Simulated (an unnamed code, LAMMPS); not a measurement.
# Glassy 80GeO2-20K2O (mol %) (105 atoms): cheaper and dearer calculations compared, part 3 of 3

One fixed geometry of glassy 80GeO2-20K2O (mol %) (105 atoms) is solved on a ladder of settings. A setting counts as converged where the r.m.s. difference of forces stays under 1 % of the r.m.s. force.

unnamed code; Kohn-Sham DFT, PBE, PAW (set soft_2), plane waves.

The cell: 28 Ge, 14 K and 63 O. The quench rate of 10 K/ps is orders of magnitude faster than experiment. The starting topology of bonds comes from the classical model. Sampling is at Γ alone, for a cell whose shortest periodic width is 12 Å.

So far. Step 6 (Dispersion D3(BJ)): Forces differ from the reference by 8.0 meV/Å r.m.s., 0.63 % of their size; the pressure by -1.4 GPa. Step 7 (Functional r2SCAN (500 eV)): Forces differ from the reference by 172 meV/Å r.m.s., 14 % of their size; the pressure by -4.6 GPa and the gap by +0.51 eV.

## 9. What the reference run shows (continued)

Electrostatic potential energy in the ab plane at fractional z = 0.036, with atoms of Ge and K and O within 0.2 Å of it. With pseudopotentials it is smooth inside the atoms' cores, unlike the true potential.

Ten even steps from '0' (-34 eV) to '9' (11 eV), each cell a mean:
```
3300189998999999985479999999873000
4521499888889999960039999999874101
8999999877788999983269999999975456
9999998766788999999999999999830168
9999998877788999999999999998742489
9999999888888999999999998875323689
9999999999999999999999973452000479
9999999999999999999988862352001489
9999999999999999998754467886445799
9999887889999999998620137898888999
9843554574248999998621137899999999
9831454561006999999865565589999999
9988877787468888999998871169999999
9999999999998888999999997689999999
9999999999999733699999999998899999
9999999999999400289999999998756999
9999999999999732599999999998200599
9999988899999988899999999998301699
9998865578999988899999999999877899
9988510037899986589999999999888889
9988400027899950038999999999988899
9998742358899961048999999999975789
8999988888999998777899999999963478
6865799989999998877899999999985323
```
Columns run along a (12.1 Å; values clipped at the 3rd and 97th percentile), rows up along b (12.1 Å). Atoms in or near the plane, at fractional coordinates: Ge at (0.85, 0.71), K at (0.19, 0.15), O at (0.56, 0.92), O at (0.47, 0.12), O at (0.31, 0.52), O at (0.09, 0.96), O at (0.44, 0.34), O at (0.87, 0.29).

Mean Löwdin charges: Ge +1.58, K +0.87, O -0.82 e (they miss 0.53 % of the electrons, so they add up to more than the cell's charge). The largest share in the top eV of filled states is O p (97 % of the projected weight), and in the lowest eV of empty states Ge s (36 % of the projected weight).

## 10. Local order

Bonds and neighbours are counted at the geometry of the runs.

Density 3.33 g/cm³, 17.05 Å³ an atom.

g(r), total and by pair (bins of 0.2 Å):

```
r (Å)  total   O-O   O-Ge   O-K  Ge-Ge  Ge-K   K-K
 1.60   1.02  0.00   3.20  0.00   0.00  0.00  0.00
 1.80   3.81  0.00  11.88  0.00   0.00  0.00  0.00
 2.00   0.07  0.00   0.21  0.00   0.00  0.00  0.00
 2.20   0.00  0.00   0.00  0.00   0.00  0.00  0.00
 2.40   0.13  0.24   0.00  0.27   0.00  0.00  0.00
 2.60   0.81  1.41   0.06  1.79   0.00  0.00  0.00
 2.80   2.22  5.21   0.00  2.16   0.00  0.00  0.00
 3.00   0.75  1.29   0.04  1.46   0.00  0.00  2.44
 3.20   0.75  0.56   0.27  1.19   2.10  1.24  2.12
 3.40   1.01  0.59   0.45  0.92   5.34  1.55  1.25
 3.60   0.66  0.41   0.46  0.87   0.86  1.82  1.71
 3.80   0.98  0.54   1.15  1.24   0.00  2.49  2.55
 4.00   1.06  0.70   1.58  0.61   0.45  2.17  0.93
 4.20   1.21  0.77   2.05  0.69   0.61  1.64  0.41
 4.40   1.08  0.84   1.88  0.58   0.47  0.56  0.38
 4.60   1.13  0.85   1.58  0.92   1.04  1.03  1.39
 4.80   0.99  1.12   0.86  1.02   1.42  0.55  0.31
 5.00   1.08  1.38   0.63  1.50   1.21  0.51  0.84
 5.20   1.14  1.44   0.75  1.61   0.81  0.60  1.06
 5.40   1.15  1.49   0.86  1.13   1.44  0.57  0.97
 5.60   0.96  1.09   0.68  0.96   1.39  1.05  1.38
 5.80   0.73  0.82   0.61  0.86   0.92  0.43  0.43
 6.00   0.98  0.86   1.06  0.79   1.20  1.37  1.02
```

Bonds by pair of elements; cutoffs follow the first minimum of g(r), held within bounds set by covalent radii, and pairs that aren't listed don't count as bonded:

```
pair A-B  cutoff (Å)  bonds  mean length (Å)  spread (Å)  shortest (Å)  B about A  A about B
    O-Ge        2.27    115             1.75       0.059          1.62       1.82       4.11
     O-K        3.48     81             2.95        0.27          2.44       1.29       5.79
```

The cutoff for O-K falls short of the minimum of g(r), so counts run low and odd coordinations can be artefacts.

How many atoms have how many bonded neighbours:

```
element  mean   2   3   4  5  6  7  8  9
     Ge  4.11   0   0  25  3  0  0  0  0
      K  5.79   0   0   2  6  2  2  1  1
      O  3.11  18  25  16  3  1  0  0  0
```

Oxygen atoms by the number of network formers (Si, P, Ge, B, Al, As, Ga) bound to them:

```
network formers bound to O  O atoms  per cent
                         0        0         0
                         1       11      17.5
                         2       52      82.5
```

Network units: each former by its oxygen neighbours and how many of them bridge to another former:

```
former  O neighbours  bridging O  atoms
    Ge             4           3     11
    Ge             4           4     14
    Ge             5           5      3
```

Rings of the network by King's shortest-path rule, up to 12 atoms, one path for each pair of neighbours; H, halogens, alkali and alkaline-earth atoms are left out, and the last column divides by all other atoms, bonded or not:

```
ring size (atoms)  rings  per network atom
                8      8             0.088
               10     10              0.11
               12     13             0.143
```

For some of the pairs, g(r) has its first main peak near 2.8 Å (O-O), 1.7 Å (O-Ge), 2.8 Å (O-K), 3.4 Å (Ge-Ge), 3.9 Å (Ge-K) and 3.0 Å (K-K). 82 % of the oxygens bridge two formers (Ge) and 18 % are non-bridging. The commonest Ge unit has 4 oxygens, 4 of them shared with other formers (14 of 28 atoms). Rings of 12 atoms are the most common (42 % of those counted); sizes run from 8 to 12, where the search stops.

The surroundings of Ge15, which bears the longest force, nearest first, numbered as they follow in the input and with coordinates relative to it.

```
atom      x      y      z  distance (Å)  bonds  Löwdin charge (e)     Fx     Fy  Fz (eV/Å)
Ge15   0.00   0.00   0.00          0.00      4               1.55  -4.14   1.77       1.69
 O80  -1.35  -0.93   0.08          1.64      3              -0.95  -1.78  -1.91      -0.34
 O61   0.87  -0.15  -1.39          1.65      3              -0.80   3.18  -0.30      -3.05
 O88   0.79  -0.42   1.47          1.72      4              -0.79   2.89   0.09       1.07
 O46  -0.49   1.70   0.10          1.77      2              -0.81   3.15  -0.37       1.15
 K31  -0.11  -3.16   0.09          3.16      7               0.87   0.19   0.29       0.23
Ge19   0.23  -0.58   3.11          3.17      4               1.52  -0.20   0.32       0.74
 Ge1  -1.86   2.60  -0.25          3.21      4               1.65  -2.46  -2.48      -0.74
Ge17   1.34  -0.19  -3.08          3.36      4               1.56   1.72  -1.01       1.18
 O66  -2.70   1.59  -1.43          3.45      2              -0.79   0.90   1.17       0.60
 O45  -1.28   0.39   3.23          3.50      3              -0.79   0.99   0.74       0.20
```

The column of bonds counts only the pairs O-Ge within 2.27 Å, O-K within 3.48 Å; other neighbours, such as metal atoms beside each other in a compound, aren't counted, and periodic images can show an atom twice.

## 11. What came out

- free energy per atom: -1690.8302 eV/atom
- pressure: 5.54 GPa
- r.m.s. force component: 1.258 eV/Å
- gap (highest filled to lowest empty level): 1.12 eV
- wall time of the 5 DFT runs: 13 min

No finished run tests a higher cutoff or a denser k-mesh on its own, so convergence there is open. Of the numerical variants, cutoff 200 eV (24 %) lies over 1 %. Among the changes of functional, dispersion, potentials or spin set against this reference, functional LDA moves the forces most, by 210 meV/Å r.m.s. (17 %).

The highest filled and lowest empty levels differ by 1.12 eV (at Γ alone); a semilocal functional tends to put such gaps too low. In a disordered cell it changes from sample to sample, and tail or defect levels can set it. 82 % of the oxygens bridge two formers (Ge) and 18 % are non-bridging.

Caveats: The force components of 1.3 eV/Å r.m.s. reflect the temperature of the frame as well as the gap between the generating potential and DFT. The stress is far from hydrostatic: its diagonal is 5.9, 7.1, 3.7 GPa, compression counted positive. The pressure of 5.5 GPa is that of one thermal frame, in which the classical model's bond lengths enter as well as the volume, without the kinetic term.

Measured cost of this study's runs, whether or not they are used above (K2Ge4O9, 105 atoms):

| program | run | level | k-mesh | cutoff | hardware | wall time |
| --- | --- | --- | --- | --- | --- | --- |
| unnamed code | SCF and DOS | PBE | 1×1×1 | 420 eV | 4 threads of Arm Neoverse N1, shared host | 2.7 min |
| unnamed code | SCF and DOS | LDA | 1×1×1 | 420 eV | 4 threads of Arm Neoverse N1, shared host | 2.7 min |
| unnamed code | SCF and DOS (altered settings) | PBE | 1×1×1 | 200 eV | 4 threads of Arm Neoverse N1, overloaded host | 86 s |
| unnamed code | SCF and DOS | PBE+D3(BJ) | 1×1×1 | 420 eV | 4 threads of Arm Neoverse N1, shared host | 2.3 min |
| unnamed code | SCF and DOS | r2SCAN | 1×1×1 | 500 eV | 4 threads of Arm Neoverse N1, shared host | 3.4 min |

[Logs are printed without paths, hosts, clocks, repeated set-up lines and the standing remarks that a program may print on its own settings, such as how far it seeks lower states.]

[Hosts, paths, dates, database ids (printed as entryN), source tags and the programs' standing remarks are cut or masked in the printed files.]
